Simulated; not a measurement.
**One crystal, many levels of theory: MoSeO (2H monolayer (Janus))**

Aim: the gap of MoSeO (2H monolayer (Janus)) at several levels of theory on one structure, with the time that each takes.

Calculated with an electronic-structure code; density functionals, hybrids and G0W0, plane waves, PAW.

## Step 1: Set-up

The cell holds 3 atoms: 1 Mo, 1 O and 1 Se. Cell: a = 3.009 Å, b = 3.009 Å, c = 28.900 Å, α = 90.0°, β = 90.0°, γ = 120.0°. Vacuum lies along c.

The structure was relaxed with LDA. The runs that relaxed it are not among those shown. The Coulomb interaction is cut off across the vacuum.

The logs state that the PAW files were generated under PBE.

## Step 2: LDA on the 9×9×1 mesh

Levels along a band path and on the mesh show where this functional puts the band edges.

This step: DFT, LDA, plane waves, PAW; PAW set soft_1.

input.yaml

```yaml
crystal:
  lattice:
    - [3.0092173086, 0.0, 0.0]
    - [-1.5046086543, 2.6060586348, 0.0]
    - [0.0, 0.0, 28.9]
  atoms:
    - { symbol: Mo, position: [0.3333333333, 0.6666666667, 0.5115069025] }
    - { symbol: O, position: [0.6666666667, 0.3333333333, 0.5492521945] }
    - { symbol: Se, position: [0.6666666667, 0.3333333333, 0.4507478055] }
  periodic: [true, true, false]
kpoints:
  mp_grid: { grid: [9, 9, 1] }
  band_path:
    path:
      - [0, 0, 0]
      - [0.5, 0, 0]
      - [0.3333333333333, 0.3333333333333, 0]
      - [0, 0, 0]
    npoints: 10
hamiltonian:
  xc: lda
  pseudopotentials: { kind: paw, paw: { folder: soft_1 }, xc_functional: pbe }
scf:
  occupations: { method: fermi_dirac, width: 0.02 }
  n_extra_bands: 5
output:
  eigenvalues: true
  forces: true
  stress: true
  write_density: true
  write_potential: true
  elf: true
  volumetric_format: npy
```

Run with:

```sh
$ dft run input.yaml --threads 4 --pin off --max-ram 17510MiB --backend cpu --events-out ev --progress --plain --runs-dir out
```

Numbers of over 12 decimals in the logs are rounded to 6 here.

Output:

```text
scf.n_extra_bands = 5 over 18 filled bands (N_el = 36.0): the run solves 23 bands
Engine: dft, aarch64-unknown-linux-gnu
Pseudopotentials: kind: paw
Pseudopotential: Mo, paw, valence charge 14, recommended cutoff 420 eV (normal), soft_1/Mo.paw
Pseudopotential: O, paw, valence charge 6, recommended cutoff 420 eV (normal), soft_1/O.paw
Pseudopotential: Se, paw, valence charge 16, recommended cutoff 420 eV (normal), soft_1/Se.paw
Functional definition: SPW92
  exchange = slater_x
  correlation = pw_c
Crystal: 3 atoms, lattice volume = 226.639 Å³
Basis set: ecut = 420 eV, 4309 PW (Γ)
Bands: 23, of which v1, the nominal top of the filled ones, is band 18 counted from 1 (17 counted from 0)
Symmetry: 6 space group operations
Space group: P3m1 (ITA 156), of the structure as read, at distance tolerance 6.1e-5 Å
k-points: 12 of 81 (time reversal used)
Non-local potential: Mo, projectors of the file, l = 0: 3, l = 1: 2, l = 2: 2, l = 3: 1
Non-local potential: O, projectors of the file, l = 0: 2, l = 1: 2, l = 2: 1
Non-local potential: Se, projectors of the file, l = 0: 2, l = 1: 2, l = 2: 3, l = 3: 1
PAW form: soft (Blöchl's): semilocal exchange-correlation on the pseudo side does not see the compensation charge
PAW frozen core: Mo, regenerated for the run's functional, and the local potential with it (the file was generated under x = pbe(κ = 0.804, μ = 0.219515), c = pbe(β = 0.066725))
PAW frozen core: O, regenerated for the run's functional, and the local potential with it (the file was generated under x = pbe(κ = 0.804, μ = 0.219515), c = pbe(β = 0.066725))
PAW frozen core: Se, regenerated for the run's functional, and the local potential with it (the file was generated under x = pbe(κ = 0.804, μ = 0.219515), c = pbe(β = 0.066725))
PAW one-centre angular grid: Mo, 590 points (default); XC on 64 Gauss nodes
PAW one-centre angular grid: O, 110 points (default); XC on 64 Gauss nodes
PAW one-centre angular grid: Se, 590 points (default); XC on 64 Gauss nodes
Initial density: superposition of atomic densities (neutral atoms: chi_scale 0, normalization atom)
Initial wavefunctions: pseudopotential atomic-orbital guess
Functional: x = slater, c = lda
SCF iter   1: F=—  HF=-10785.306806 eV  |F-HF|=—  |Δ(HF+E_count)|=         —  Δρ=6.52e-2  dr2=1.19e1  ethr=3.10e-3  ⟨swp⟩=15.2  Hψ=2398  notcnv=0
preconditioner: auto → Resta (q_TF=auto, 2.008 Å⁻¹)  ε∞=1.8  [insulator: Δε(μ)=2.014 eV  Ē_g=11.584 eV  σ=0.020 eV  W_gap=1.00  n_scr=18 (ndim 8)  ℏωp=10.5 eV  f_vac=0.775  D(μ)=0.00/eV (n_scr^D=0)  ε∞_Penn≈1.8  vacuum switching on, ρ_ref=9.7e-3 e/Å³]
SCF iter   2: F=—  HF=-10784.379996 eV  |F-HF|=—  |Δ(HF+E_count)|=   9.27e-1  Δρ=7.67e-2  dr2=1.86e1  ethr=3.10e-3  ⟨swp⟩=5.3  Hψ=970  notcnv=0  defer=12
preconditioner: auto → LDOS  [insulator: Δε(μ)=0.385 eV  Ē_g=9.496 eV  σ=0.020 eV  W_gap=0.59  n_scr=18 (ndim 8)  ℏωp=10.5 eV  f_vac=0.780  D(μ)=3.69/eV (n_scr^D=14)  ε∞_Penn≈2.2  β→1.0]
SCF iter   3: F=—  HF=-10782.458329 eV  |F-HF|=—  |Δ(HF+E_count)|=    1.92e0  Δρ=1.09e-2  dr2=4.81e-1  ethr=3.10e-3  ⟨swp⟩=4.8  Hψ=841  notcnv=0  defer=3
SCF iter   4: F=—  HF=-10782.523680 eV  |F-HF|=—  |Δ(HF+E_count)|=   6.54e-2  Δρ=9.67e-3  dr2=1.70e0  ethr=1.34e-3  ⟨swp⟩=4.3  Hψ=618  notcnv=0  defer=12  recentre
SCF iter   5: F=—  HF=-10782.386567 eV  |F-HF|=—  |Δ(HF+E_count)|=   1.37e-1  Δρ=4.20e-3  dr2=9.69e-2  ethr=1.34e-3  ⟨swp⟩=4.0  Hψ=509  notcnv=0  defer=11
SCF iter   6: F=—  HF=-10782.376058 eV  |F-HF|=—  |Δ(HF+E_count)|=   1.05e-2  Δρ=1.33e-3  dr2=4.55e-3  ethr=2.69e-4  ⟨swp⟩=3.1  Hψ=503  notcnv=0  defer=10
SCF iter   7: F=—  HF=-10782.376017 eV  |F-HF|=—  |Δ(HF+E_count)|=   4.13e-5  Δρ=3.08e-4  dr2=9.90e-5  ethr=1.26e-5  ⟨swp⟩=3.2  Hψ=615  notcnv=0  defer=10
SCF iter   8: F=—  HF=-10782.376129 eV  |F-HF|=—  |Δ(HF+E_count)|=   1.12e-4  Δρ=1.29e-4  dr2=6.01e-5  ethr=2.75e-7  ⟨swp⟩=4.1  Hψ=647  notcnv=0  defer=10
SCF iter   9: F=—  HF=-10782.376129 eV  |F-HF|=—  |Δ(HF+E_count)|=   4.87e-8  Δρ=3.26e-5  dr2=3.02e-6  ethr=1.67e-7  ⟨swp⟩=3.0  Hψ=437  notcnv=0  defer=10
SCF iter  10: F=—  HF=-10782.376131 eV  |F-HF|=—  |Δ(HF+E_count)|=   1.46e-6  Δρ=1.15e-5  dr2=5.33e-7  ethr=8.40e-9  ⟨swp⟩=2.5  Hψ=461  notcnv=0  defer=10
SCF iter  11: F=-10782.376131 eV  HF=-10782.376131 eV  |F-HF|=1.80e-9  |Δ(HF+E_count)|=   1.96e-8  Δρ=1.47e-6  dr2=3.04e-9  ethr=2.78e-10  ⟨swp⟩=27.2  Hψ=3268  notcnv=0
SCF 1 converged in 11 iterations: F = -10782.376131 eV  dr2 = 3.04e-9
[...]
NSCF: frozen V_eff on 31 k-points
WARN: The output density's exchange-correlation potential varies sharply where the density is thin. Do not read a vacuum level from v_tot or v_xc, or from such a field of the output density. On a cell that repeats whose density bears no net charge and no dipole along the vacuum's axis use v_es (v_loc + v_h of the components); under efield.dipole_correction with no amplitude use v_es + v_field, which holds any externa [...]
SCF converged after 11 iterations
Free energy (F): -10782.376131 eV
Harris-Foulkes:  -10782.376131 eV  (|F-HF|=1.80e-9)
Internal energy: -10782.376131 eV  (E = F + TS)
E sigma→0 (E₀):  -10782.376131 eV
Fermi energy:    -5.070592 eV
--- Per-component energies (eV) ---
  E_band       = -1146.411724
  E_kinetic    = 703.131988
  E_local      = -90987.771633  (includes V_loc(G=0)·N_el)
  E_nonlocal   = -143.768400
  E_hartree    = 45041.720801
  E_xc         = -331.304646
  E_vxc        = -401.618910  (∫ρ·V_xc dr)
  E_paw        = -5296.105756  (= ΣΔE_a)
  E_vpaw       = -399.831448  (= ΣTr[D̂ρ^β])
  E_aug_tail   = 0.000449  (compensation charges beyond the density's cutoff)
  E_ewald      = 40228.933969
  E_core_change = 2.787097  (= ΣΔE_core)
  E_smearing   = -0.000000  (= −TS)
  E_closure    = 0.000000  (closes the sum)
  Σ components = -10782.376131   (vs F -10782.376131, Δ=0.00e0)
--- Forces (eV/Å), atoms counted from 1 ---
  atom   1  Mo    -0.00000000     0.00000000     0.00493958
  atom   2  O     -0.00000000     0.00000000    -0.00543695
  atom   3  Se    -0.00000000     0.00000000     0.00029546
  max |Σ_I F_I| component: 2.02e-4 eV/Å
--- 2D stress c σ (N/m, compression-positive) ---
        0.012216       0.000000       0.000000
        0.000000       0.012216       0.000000
        0.000000       0.000000       0.000000
  P = ½ c Tr σ = 0.0122 N/m
--- Band table (eV; the first three rows and the last of 12) ---
  k-point 0: bands = [... 14 lower, -9.4568, -7.2319, -7.2319, -5.5031, -3.3500, -3.3500, -2.3776, -2.3776, ... 1 higher]
  k-point 1: bands = [... 14 lower, -9.3199, -7.6850, -7.3914, -5.7140, -3.5009, -3.2540, -3.0739, -2.4089, ... 1 higher]
  k-point 2: bands = [... 14 lower, -9.5019, -8.5375, -7.5744, -6.4190, -4.1761, -3.4183, -2.9099, -2.0931, ... 1 higher]
  k-point 11: bands = [... 14 lower, -10.4622, -9.7116, -8.5991, -6.7445, -4.6242, -3.1801, -2.2434, -1.7553, ... 1 higher]
```

Run time: 5.1 s. Hardware: 4 threads of Arm Neoverse V1, shared host; peak memory 0.5 GiB; 19 s of CPU time.

This step gave:

* filled bands: 18
* gap: 0.8790 eV
* valence top at: Γ
* conduction bottom at: K
* least direct gap: 2.116 eV
* cell height: 28.9 Å
* thickness between outer atoms: 2.847 Å
* ionisation potential (top face): 6.658 eV
* electron affinity (top face): 5.779 eV

Over mesh and path the gap is 0.879 eV, from k = Γ to k = (0.333, 0.333, 0.000). The least direct gap found is 2.116 eV, at k = (0.111, 0.111, 0.000). The program's warnings for this run: xc potential rough in thin density.

## Step 3: LDA+SOC on the 9×9×1 mesh

This run has two-component orbitals with spin-orbit coupling.

This step: DFT, LDA with spin-orbit coupling, plane waves, PAW; PAW set soft_1.

input.yaml, the sections that differ from step 2:

```yaml
hamiltonian:
  xc: lda
  pseudopotentials: { kind: paw_fr, paw: { folder: soft_1 }, xc_functional: pbe }
scf:
  occupations: { method: fermi_dirac, width: 0.02 }
  n_extra_bands: 10
magnetization:
  noncollinear: true
  spin_orbit: true
output:
  eigenvalues: true
  forces: true
  stress: true
# crystal, kpoints: as in step 2
```

Output:

```text
[...]
non-collinear run that drives no moment, with spin-orbit: no starting moment large enough to seed its density (crystal.atoms[].spin), no starting occupations that ask for one, no magnetisation constraint and no magnetic field, so the semilocal B_xc is pinned to zero
Crystal: 3 atoms, lattice volume = 226.639 Å³
Basis set: ecut = 420 eV, 4309 PW (Γ)
Bands: 46, of which v1, the nominal top of the filled ones, is band 36 counted from 1 (35 counted from 0)
Symmetry: 6 space group operations + 6 with time reversal
[...]
k-points: 12 of 81 (time reversal used)
Projection manifold: j_resolved (fully-relativistic pseudo-atomic orbitals)
[...]
--- Forces (eV/Å), atoms counted from 1 ---
  atom   1  Mo    -0.00000000     0.00000000     0.00849181
  atom   2  O     -0.00000000     0.00000000    -0.00418930
  atom   3  Se    -0.00000000     0.00000000    -0.00447289
  max |Σ_I F_I| component: 1.70e-4 eV/Å
--- 2D stress c σ (N/m, compression-positive) ---
        0.020105       0.000000       0.000000
        0.000000       0.020105       0.000000
        0.000000       0.000000       0.000000
  P = ½ c Tr σ = 0.0201 N/m
--- Band table (eV; the first three rows and the last of 12) ---
  k-point 0: bands = [... 32 lower, -7.1897, -7.1897, -5.5001, -5.5001, -3.3555, -3.3555, -3.3421, -3.3421, ... 6 higher]
  k-point 1: bands = [... 32 lower, -7.3992, -7.3692, -5.7127, -5.7099, -3.5481, -3.4782, -3.2727, -3.2278, ... 6 higher]
  k-point 2: bands = [... 32 lower, -7.5874, -7.5511, -6.4294, -6.4029, -4.2070, -4.1448, -3.4303, -3.4095, ... 6 higher]
  k-point 11: bands = [... 32 lower, -8.6102, -8.5895, -6.8178, -6.6647, -4.6360, -4.6114, -3.1975, -3.1584, ... 6 higher]
  ° read free of the cell's end (the report's vacuum.weakly_bound_levels)
[key lines of the parts left out:]
SCF converged after 10 iterations
Magnetization: |M| = 0.0000 μB,  M = (+0.0000, +0.0000, +0.0000) μB
Free energy (F): -10783.657542 eV
Fermi energy:    -5.070638 eV
```

Run time: 31 s. Hardware: 4 threads; peak memory 1.1 GiB; 1.9 min of CPU time.

Numbers from this step:

```yaml
filled_bands: 36
gap: 0.8641 eV
valence_top_at: Γ
conduction_bottom_at: K
least_direct_gap: 2.029 eV
cell_height: 28.9 Å
thickness_between_outer_atoms: 2.847 Å
ionisation_potential_top_face: 6.657 eV
electron_affinity_top_face: 5.792 eV
```

Over mesh and path the gap is 0.864 eV, from k = Γ to k = (0.333, 0.333, 0.000). The least direct gap found is 2.029 eV, at k = (0.333, 0.333, 0.000). LDA+SOC against LDA: 0.864 − 0.879 = −0.015 eV, with the same mesh, set of files (read in its fully relativistic form for the spin-orbit run) and cutoff, and both edges at the same k points.

## Step 4: r2SCAN on the 9×9×1 mesh

r2SCAN is a meta-GGA: it depends on the kinetic-energy density as well as on the density and its gradient.

This step: DFT, r2SCAN, plane waves, PAW; PAW set soft_1.

input.yaml, the sections that differ from step 3:

```yaml
kpoints:
  mp_grid: { grid: [9, 9, 1] }
  band_path:
    path:
      - [0.0, 0.0, 0.0]
      - [0.5, 0.0, 0.0]
      - [0.3333333333, 0.3333333333, 0.0]
      - [0.1111111111, 0.1111111111, 0.0]
    npoints: 1
hamiltonian:
  xc: r2scan
  pseudopotentials: { kind: paw, paw: { folder: soft_1 } }
scf:
  occupations: { method: fixed }
  n_extra_bands: 5
# crystal, output: as in step 3
# magnetization: removed
```

Output:

```text
[...]
Crystal: 3 atoms, lattice volume = 226.639 Å³
Basis set: ecut = 500 eV, 5841 PW (Γ), exchange–correlation on 96×96×864 points (64 copies of the dense FFT grid, shifted against one another)
Bands: 23, of which v1, the nominal top of the filled ones, is band 18 counted from 1 (17 counted from 0)
Symmetry: 6 space group operations
[...]
k-point 1: bands = [... 14 lower, -9.3844, -7.6708, -7.3592, -5.6283, -3.1810, -2.9525, -2.7263 (-2.7263°), -2.1054, ... 1 higher]
  k-point 2: bands = [... 14 lower, -9.5625, -8.5900, -7.5585, -6.3334, -3.8674, -3.1708, -2.5613, -1.7424, ... 1 higher]
  k-point 11: bands = [... 14 lower, -10.5802, -9.7460, -8.7068, -6.6552, -4.4146, -2.8657, -1.9554, -1.3648, ... 1 higher]
  ° read free of the cell's end (the report's vacuum.weakly_bound_levels)
[key lines of the parts left out:]
SCF converged after 11 iterations
Free energy (F): -11015.236211 eV
Fermi energy:    -5.410904 eV
P = ½ c Tr σ = 4.6616 N/m
```

Wall time 7.9 s (4 threads); peak memory 0.92 GiB.

This step gave:

```yaml
gap: 0.9963 eV
valence_top_at: Γ
conduction_bottom_at: K
least_direct_gap: 2.241 eV
ionisation_potential_top_face: 6.575 eV
electron_affinity_top_face: 5.579 eV
```

Over mesh and listed points the gap is 0.996 eV, from k = Γ to k = (0.333, 0.333, 0.000). The least direct gap found is 2.241 eV, at k = (0.333, 0.333, 0.000). r2SCAN against LDA: 0.996 − 0.879 = +0.117 eV. The runs also differ in plane-wave cutoff (420 eV and 500 eV), so how much of this comes from the functional alone is not known. The program's warnings for this run: metallic iterate.

## Step 5: HSE06 on the 6×6×1 mesh

HSE06 mixes in a quarter of exact exchange at short range.

This step: DFT, HSE06, plane waves, PAW; PAW set soft_1.

input.yaml: that of step 4 with these lines changed.

```diff
@@ -11,3 +11,3 @@
 kpoints:
-  mp_grid: { grid: [9, 9, 1] }
+  mp_grid: { grid: [6, 6, 1] }
   band_path:
@@ -20,3 +20,3 @@
 hamiltonian:
-  xc: r2scan
+  xc: hse06
   pseudopotentials: { kind: paw, paw: { folder: soft_1 } }
@@ -25,5 +25,4 @@
   n_extra_bands: 5
+  convergence: { dr2_threshold: 1.0e-10 }
 output:
   eigenvalues: true
-  forces: true
-  stress: true
```

Output:

```text
[...]
davidson cushion auto → on  (no smearing: the cushion is to keep the highest requested band from converging to the state above it; pin scf.eigensolver.cushion to override)
Crystal: 3 atoms, lattice volume = 226.639 Å³
Basis set: ecut = 420 eV, 4309 PW (Γ)
Bands: 23, of which v1, the nominal top of the filled ones, is band 18 counted from 1 (17 counted from 0)
Symmetry: 6 space group operations
[...]
k-points: 7 of 36 (time reversal used)
[...]
k-point 0: bands = [... 14 lower, -10.1470, -7.5984, -7.5984, -5.7340, -2.7190, -2.7190, -1.7809, -1.7809, ... 1 higher]
  k-point 1: bands = [... 14 lower, -9.9788, -8.6476, -7.9028, -6.3331, -3.3823, -2.7727, -2.4246, -1.5856, ... 1 higher]
  k-point 2: bands = [... 14 lower, -11.2890, -9.2797, -7.9087, -7.2974, -3.8135, -3.1195, -1.8656, -0.9003, ... 1 higher]
  k-point 6: bands = [... 14 lower, -11.4055, -10.4855, -9.2971, -7.0034, -4.2774, -2.6263, -1.5858, -0.9062, ... 1 higher]
  the weakly bound empty levels are not read free of the cell's end (exact_exchange)
[key lines of the parts left out:]
Free energy (F): -10996.459450 eV
Fermi energy:    -5.733980 eV
```

Elapsed: 55 s, on 4 threads; peak memory 2.8 GiB.

Numbers from this step:

| Quantity | Value |
| --- | --- |
| gap | 1.457 eV |
| valence top at | Γ |
| conduction bottom at | K |
| least direct gap | 2.726 eV |
| ionisation potential (top face) | 7.009 eV |
| electron affinity (top face) | 5.552 eV |
| exact-exchange fraction | 0.25 |

Over mesh and listed points the gap is 1.457 eV, from k = Γ to k = (0.333, 0.333, 0.000). The least direct gap found is 2.726 eV, at k = (0.333, 0.333, 0.000). HSE06 against LDA: 1.457 − 0.879 = +0.578 eV. The runs also differ in mesh (9×9×1 and 6×6×1), so how much of this comes from the functional alone is not known. The program's warnings for this run: metallic iterate.

## Step 6: PBE0 on the 6×6×1 mesh

PBE0 mixes in a quarter of exact exchange at all distances.

This step: DFT, PBE0, plane waves, PAW; PAW set soft_1.

input.yaml: that of step 5 with these lines changed.

```diff
@@ -20,3 +20,3 @@
 hamiltonian:
-  xc: hse06
+  xc: pbe0
   pseudopotentials: { kind: paw, paw: { folder: soft_1 } }
@@ -25,4 +25,7 @@
   n_extra_bands: 5
-  convergence: { dr2_threshold: 1.0e-10 }
 output:
   eigenvalues: true
+  write_density: true
+  write_potential: true
+  elf: true
+  volumetric_format: npy
```

Output:

```text
[...]
Crystal: 3 atoms, lattice volume = 226.639 Å³
Basis set: ecut = 420 eV, 4309 PW (Γ)
Bands: 23, of which v1, the nominal top of the filled ones, is band 18 counted from 1 (17 counted from 0)
Symmetry: 6 space group operations
[...]
k-points: 7 of 36 (time reversal used)
[...]
k-point 0: bands = [... 14 lower, -10.5570, -7.9699, -7.9699, -6.0879, -2.3594, -2.3594, -1.5102, -1.4118, ... 1 higher]
  k-point 1: bands = [... 14 lower, -10.3843, -9.0288, -8.2779, -6.6999, -3.0336, -2.4149, -2.0589, -1.2087, ... 1 higher]
  k-point 2: bands = [... 14 lower, -11.6982, -9.6733, -8.2838, -7.6834, -3.4544, -2.7663, -1.4916, -0.5166, ... 1 higher]
  k-point 6: bands = [... 14 lower, -11.8132, -10.8841, -9.6878, -7.3686, -3.9430, -2.2629, -1.2030, -0.5209, ... 1 higher]
  the weakly bound empty levels are not read free of the cell's end (exact_exchange)
[key lines of the parts left out:]
Free energy (F): -10996.070543 eV
Fermi energy:    -6.087929 eV
```

Elapsed: 52 s, on 4 threads; peak memory 2.7 GiB; 3.2 min of CPU time.

This step gave:

| Property | Result |
| --- | --- |
| gap | 2.145 eV |
| valence top at | Γ |
| conduction bottom at | K |
| least direct gap | 3.426 eV |
| ionisation potential (top face) | 7.375 eV |
| electron affinity (top face) | 5.230 eV |
| exact-exchange fraction | 0.25 |

Over mesh and listed points the gap is 2.145 eV, from k = Γ to k = (0.333, 0.333, 0.000). The least direct gap found is 3.426 eV, at k = (0.333, 0.333, 0.000). PBE0 against HSE06: 2.145 − 1.457 = +0.688 eV, with the same mesh, files and cutoff, and both edges at the same k points. The program's warnings for this run: metallic iterate; xc potential rough in thin density.

[end of part 1 of 2]

[Paths, hosts, dates, memory and timing lines, banners, echoed tables and standing remarks are left out of the program output.]

[Logs are printed without paths, hosts, clocks, repeated set-up lines and the standing remarks that a program may print on its own settings, such as how far it seeks lower states.]

[Runs of the session that timed out or met a known fault of the program may be left out.]

[Cells called generated may have been cut or substituted from an entry of the Crystallography Open Database or the Materials Project.]

[Hosts, paths, dates, database ids (printed as entryN), source tags and the programs' standing remarks are cut or masked in the printed files.]
